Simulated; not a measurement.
**TePtSe monolayer, Janus: phonon inputs changed**

Wanted: the effect of changed and faulty phonon settings on TePtSe monolayer, Janus.

Method: DFT PBEsol, scalar-relativistic, plane waves, PAW; PAW set soft_1.

Most raw output is cut from this account.

## Step 1: Starting point

The cell holds 3 atoms: 1 Pt, 1 Se and 1 Te. Cell: a = 3.841 Å, b = 3.841 Å, c = 30.000 Å, α = 90.0°, β = 90.0°, γ = 120.0°. It derives from TePtSe. Vacuum lies along c.

## Step 2: Zone-centre response

The cell comes from relaxations at this level that are not shown. The zone centre comes first: it holds the modes that light can see, as far as symmetry allows. The response to a homogeneous field gives the Born charges and the dielectric tensor, and its change with displacement the Raman tensors.

Input file input.yaml:

```yaml
crystal:
  lattice:
    - [3.840585019, 0.0, 0.0]
    - [-1.9202925095, 3.3260441919, 0.0]
    - [0.0, 0.0, 30.0]
  atoms:
    - { symbol: Pt, position: [0.0, 0.0, 0.3336073096] }
    - { symbol: Se, position: [0.3333333333, 0.6666666667, 0.3760466578] }
    - { symbol: Te, position: [0.6666666667, 0.3333333333, 0.2870126994] }
  periodic: [true, true, false]
kpoints:
  mp_grid: { grid: [9, 9, 1] }
hamiltonian:
  xc: pbesol
  pseudopotentials: { kind: paw, paw: { folder: soft_1 }, xc_functional: pbe }
scf:
  occupations: { method: fixed }
output:
  eigenvalues: true
phonons:
  method: dfpt
  dielectric: true
  raman: true
```

The run is started by

```sh
> dft run input.yaml --threads 4 --pin off --max-ram 16384MiB --backend cpu --events-out ev --progress --plain --runs-dir out
```

The job ended after 19 min (4 threads of Arm Neoverse V2, shared host; peak memory 4.4 GiB; 74 min of CPU time).

This step gave:

```
gap on the k-mesh                                       : 1.023 eV
sum-rule residual before enforcement                    : 3.61e-4 eV/Å²
miss of the charge sum rule                             : 0.001297 e
estimated error of the dielectric tensor                : 0.02130
estimated error of the Born charges                     : 0.02005 e
point group                                             : 3m
area per atom                                           : 4.258 Å²
highest optical mode at the zone centre (no LO-TO term) : 209.4 cm⁻¹
lowest optical zone-centre mode                         : 151.6 cm⁻¹
largest Born charge (third of the trace)                : 1.189 e
```

Without the LO-TO term. Patterns of degenerate modes are one choice out of their space. Modes at Γ, with each element's share of the kinetic energy:

```tsv
mode	frequency (cm⁻¹)	symmetry	Pt %	Se %	Te %
1	0.0	acoustic	49	20	32
2	0.0	acoustic	49	20	32
3	0.0	acoustic	49	20	32
4	151.6	E	2	47	51
5	151.6	E	2	47	51
6	173.5	A1	10	26	64
7	198.5	E	49	33	17
8	198.5	E	49	33	17
9	209.4	A1	41	54	5
```

Displacements in mode 4 (151.6 cm⁻¹), the largest set to 1:
```
Pt1  0.00 -0.13  0.00
Se2  0.00 -1.00  0.00
Te3  0.00  0.82  0.00
```

Displacements in mode 9 (209.4 cm⁻¹), the largest set to 1:
```
Pt1  0.00  0.00 -0.56
Se2  0.00  0.00  1.00
Te3  0.00  0.00  0.23
```

Before it was imposed, the acoustic sum rule was missed by 3.6e-4 eV/Å² and the charge sum rule by 0.0013 e. Small misses are needed for a sound result but don't prove that mesh and cutoff are converged. The lowest optical mode is real, 152 cm⁻¹.

## Step 3: The dispersion

Stability and thermal properties need the whole zone. Linear response on a 3×3×1 q mesh gives force constants as far as a supercell of that size would, and the tensors from the zone-centre run are typed in so that the long-range dipole term is interpolated apart.

input.yaml, the sections that differ from step 2:

```yaml
phonons:
  method: dfpt
  qmesh: [3, 3, 1]
  temperatures: { t_max: 1000, t_step: 50 }
  qpath:
    path:
      - [0.0, 0.0, 0.0]
      - [0.5, 0.0, 0.0]
      - [0.33333333, 0.33333333, 0.0]
      - [0.0, 0.0, 0.0]
    npoints: 10
  isolated: true
  non_analytic_term:
    high_frequency_dielectric_tensor: [[5.1101, 0.0, 0.0], [0.0, 5.1101, 0.0], [0.0, 0.0, 1.1727]]
    born_effective_charges:
      - { species: Pt, tensor: [[1.8056, 0.0, 0.0], [0.0, 1.8056, 0.0], [0.0, 0.0, -0.044]] }
      - { species: Se, tensor: [[-1.6984, 0.0, 0.0], [0.0, -1.6984, 0.0], [0.0, 0.0, 0.0118]] }
      - { species: Te, tensor: [[-0.1072, 0.0, 0.0], [0.0, -0.1072, 0.0], [0.0, 0.0, 0.0322]] }
    source: "zone-centre run at this cell"
# crystal, kpoints, hamiltonian, scf, output: as in step 2
```

Wall time 4.2 min (4 threads); peak memory 1.9 GiB; 16 min of CPU time.

Numbers from this step:

| Item | Value |
| --- | --- |
| sum-rule residual before enforcement | 9.37e-5 eV/Å² |
| lowest frequency on the path | -10.68 cm⁻¹ |
| highest frequency on the path or at a solved wavevector | 209.4 cm⁻¹ |
| lowest mode on the q mesh (acoustic modes at Γ apart) | 47.02 cm⁻¹ |

Frequencies (cm⁻¹) solved at each irreducible wavevector; negative means imaginary. Frequencies by wavevector, by row:

```tsv
q in reciprocal lattice units	star	mode 1	mode 2	mode 3	mode 4	mode 5	mode 6	mode 7	mode 8	mode 9
0 0 0	1	0	0	0	151.6	151.6	173.5	198.5	198.5	209.4
0 0.3333 0	6	47	67	103.5	151.6	164.8	179.9	190.3	192.6	201.1
0.3333 0.3333 0	2	64.7	111.4	117.9	157.1	157.5	179.1	181.2	189.7	194.3
```

Symmetry leaves 3 wavevectors to solve. The lowest mode among them, the acoustic zeros apart, lies at q = (0, 0.333, 0) and is real, 47.0 cm⁻¹. Between them the interpolated path dips to 11i cm⁻¹.

## Step 4: Test: finite displacements in a 5×5×3 supercell

The change under test: finite displacements in a 5×5×3 supercell. Against the base run the input also has no typed dielectric and Born tensors and a cap on SCF iterations.

This step: DFT PBEsol, scalar-relativistic, plane waves, PAW.

input.yaml, the sections that differ from step 3:

```yaml
scf:
  occupations: { method: fixed }
  max_iter: 70
phonons:
  method: fd
  supercell: [5, 5, 3]
  temperatures: { t_max: 1000, t_step: 50 }
  qpath:
    path:
      - [0.0, 0.0, 0.0]
      - [0.5, 0.0, 0.0]
      - [0.33333333, 0.33333333, 0.0]
      - [0.0, 0.0, 0.0]
    npoints: 10
# crystal, kpoints, hamiltonian, output: as in step 3
```

It took 0.02 s on 4 threads; peak memory 0.033 GiB.

The program refused the input before any cycle.

The program's message: “Error: 2 input errors — fix all and re-run
  1. invalid value for `phonons.supercell`: axis 0: the count 5 must divide kpoints.mp_grid.grid dimension 9 — the displaced supercells solve the k-mesh fold …”

The fault put into the input: a supercell that doesn't divide the k mesh.

## Step 5: Test: symmetry off

The change under test: symmetry off. The result should not change, only the cost. Against the base run the input also has no typed dielectric and Born tensors and no q mesh.

This step: DFT PBEsol, scalar-relativistic, plane waves, PAW; PAW set soft_1.

input.yaml, the sections that differ from step 4:

```yaml
crystal:
  lattice:
    - [3.840585019, 0.0, 0.0]
    - [-1.9202925095, 3.3260441919, 0.0]
    - [0.0, 0.0, 30.0]
  atoms:
    - { symbol: Pt, position: [0.0, 0.0, 0.3336073096] }
    - { symbol: Se, position: [0.3333333333, 0.6666666667, 0.3760466578] }
    - { symbol: Te, position: [0.6666666667, 0.3333333333, 0.2870126994] }
  symmetry: { detect: false }
  periodic: [true, true, false]
scf:
  occupations: { method: fixed }
phonons:
  method: dfpt
# kpoints, hamiltonian, output: as in step 4
```

It took 2.5 min on 4 threads; peak memory 1.9 GiB.

Numbers from this step:

- sum-rule residual before enforcement: 1.96e-4 eV/Å²

Without the LO-TO term. Patterns of degenerate modes are one choice out of their space. Modes at Γ, with each element's share of the kinetic energy:

```tsv
mode	frequency (cm⁻¹)	symmetry	Pt %	Se %	Te %
1	0.0	acoustic	49	20	32
2	0.0	acoustic	49	20	32
3	0.0	acoustic	49	20	32
4	151.6	E	2	47	51
5	151.6	E	2	47	51
6	173.5	A1	10	26	64
7	198.5	E	49	33	17
8	198.5	E	49	33	17
9	209.4	A1	41	54	5
```

With symmetry off the modes at Γ move by less than 0.1 cm⁻¹.

## Step 6: Test: Methfessel-Paxton smearing 0.05 eV

The change under test: Methfessel-Paxton smearing 0.05 eV. Smearing changes how the states near the Fermi level or the gap screen a displacement. Against the base run the input also has a 2×2×1 q mesh, no typed dielectric and Born tensors and a 10×10×1 k mesh.

input.yaml: that of step 5 with these lines changed.

```diff
@@ -9,6 +9,5 @@
     - { symbol: Te, position: [0.6666666667, 0.3333333333, 0.2870126994] }
-  symmetry: { detect: false }
   periodic: [true, true, false]
 kpoints:
-  mp_grid: { grid: [9, 9, 1] }
+  mp_grid: { grid: [10, 10, 1] }
 hamiltonian:
@@ -17,3 +16,3 @@
 scf:
-  occupations: { method: fixed }
+  occupations: { method: methfessel_paxton, width: 0.05 }
 output:
@@ -22 +21,10 @@
   method: dfpt
+  qmesh: [2, 2, 1]
+  temperatures: { t_max: 1000, t_step: 50 }
+  qpath:
+    path:
+      - [0.0, 0.0, 0.0]
+      - [0.5, 0.0, 0.0]
+      - [0.33333333, 0.33333333, 0.0]
+      - [0.0, 0.0, 0.0]
+    npoints: 10
```

The job ended after 2.5 min (4 threads; peak memory 1.6 GiB; 9.8 min of CPU time).

This step gave:

```yaml
gap_on_the_k_mesh: 1.022 eV
sum_rule_residual_before_enforcement: 7.83e-5 eV/Å²
lowest_frequency_on_the_path: 0 cm⁻¹
highest_frequency_on_the_path_or_at_a_solved_wavevector: 209.5 cm⁻¹
mean_frequency: 144 cm⁻¹
highest_optical_mode_at_the_zone_centre_no_lo_to_term: 209.5 cm⁻¹
lowest_mode_on_the_q_mesh_acoustic_modes_at_gamma_apart: 65.22 cm⁻¹
zero_point_energy_per_atom: 26.77 meV
heat_capacity_at_300_k: 23.83 J/(mol atoms K)
vibrational_entropy_at_300_k: 37.55 J/(mol atoms K)
edges_of_the_widest_gap_between_branches_on_path_and_mesh: 124.7, 144.5 cm⁻¹
```

Frequencies (cm⁻¹) solved at each irreducible wavevector; negative means imaginary. Frequencies by wavevector, by row:

```tsv
q in reciprocal lattice units	star	mode 1	mode 2	mode 3	mode 4	mode 5	mode 6	mode 7	mode 8	mode 9
0 0 0	1	0	0	0	151.6	151.6	173.4	198.6	198.6	209.5
0 -0.5 0	3	65.2	80.7	124.7	144.5	157.8	175.1	187.9	194.4	205.2
```

Without the LO-TO term. Patterns of degenerate modes are one choice out of their space. The modes at Γ (shares of kinetic energy by element, %):

```tsv
mode	frequency (cm⁻¹)	symmetry	Pt %	Se %	Te %
1	0.0	acoustic	49	20	32
2	0.0	acoustic	49	20	32
3	0.0	acoustic	49	20	32
4	151.6	E	2	47	51
5	151.6	E	2	47	51
6	173.4	A1	10	27	63
7	198.6	E	49	33	17
8	198.6	E	49	33	17
9	209.5	A1	41	54	5
```

With Methfessel-Paxton smearing 0.05 eV the modes at Γ move by up to 0.1 cm⁻¹. The gap is many times the width, so the smearing changes the occupations by next to nothing.

## Step 7: Summary of results

| Property | Result |
| --- | --- |
| highest optical mode at the zone centre (no LO-TO term), base | 209 cm⁻¹ |
| lowest optical zone-centre mode, base | 152 cm⁻¹ |
| highest optical mode at the zone centre (no LO-TO term), symmetry off | 209 cm⁻¹ |
| lowest optical zone-centre mode, symmetry off | 152 cm⁻¹ |
| highest optical mode at the zone centre (no LO-TO term), Methfessel-Paxton smearing 0.05 eV | 209 cm⁻¹ |
| lowest optical zone-centre mode, Methfessel-Paxton smearing 0.05 eV | 152 cm⁻¹ |

In words: With finite displacements in a 5×5×3 supercell the run was refused at the start: a supercell that doesn't divide the k mesh. With symmetry off the modes at Γ move by less than 0.1 cm⁻¹. With Methfessel-Paxton smearing 0.05 eV the modes at Γ move by up to 0.1 cm⁻¹. The gap is many times the width, so the smearing changes the occupations by next to nothing. In a sheet or slab the interpolated bending branch near Γ is rough, since the rotational sum rule isn't imposed. Dielectric tensors refer to the cell with its vacuum. The program warns that the interpolation holds no quadrupole term, so branches close to Γ can be off in this crystal. Spin-orbit coupling is left out, which can matter for the heavy elements here. The PAW files were made for PBE and serve the other functionals too. The starting cell was built on a prototype and not taken from a measurement. These are harmonic frequencies at zero temperature: anharmonic shifts, linewidths and thermal expansion are left out.

[Logs are printed without paths, hosts, clocks, repeated set-up lines and the standing remarks that a program may print on its own settings, such as how far it seeks lower states.]

[Hosts, paths, dates, database ids (printed as entryN), source tags and the programs' standing remarks are cut or masked in the printed files.]
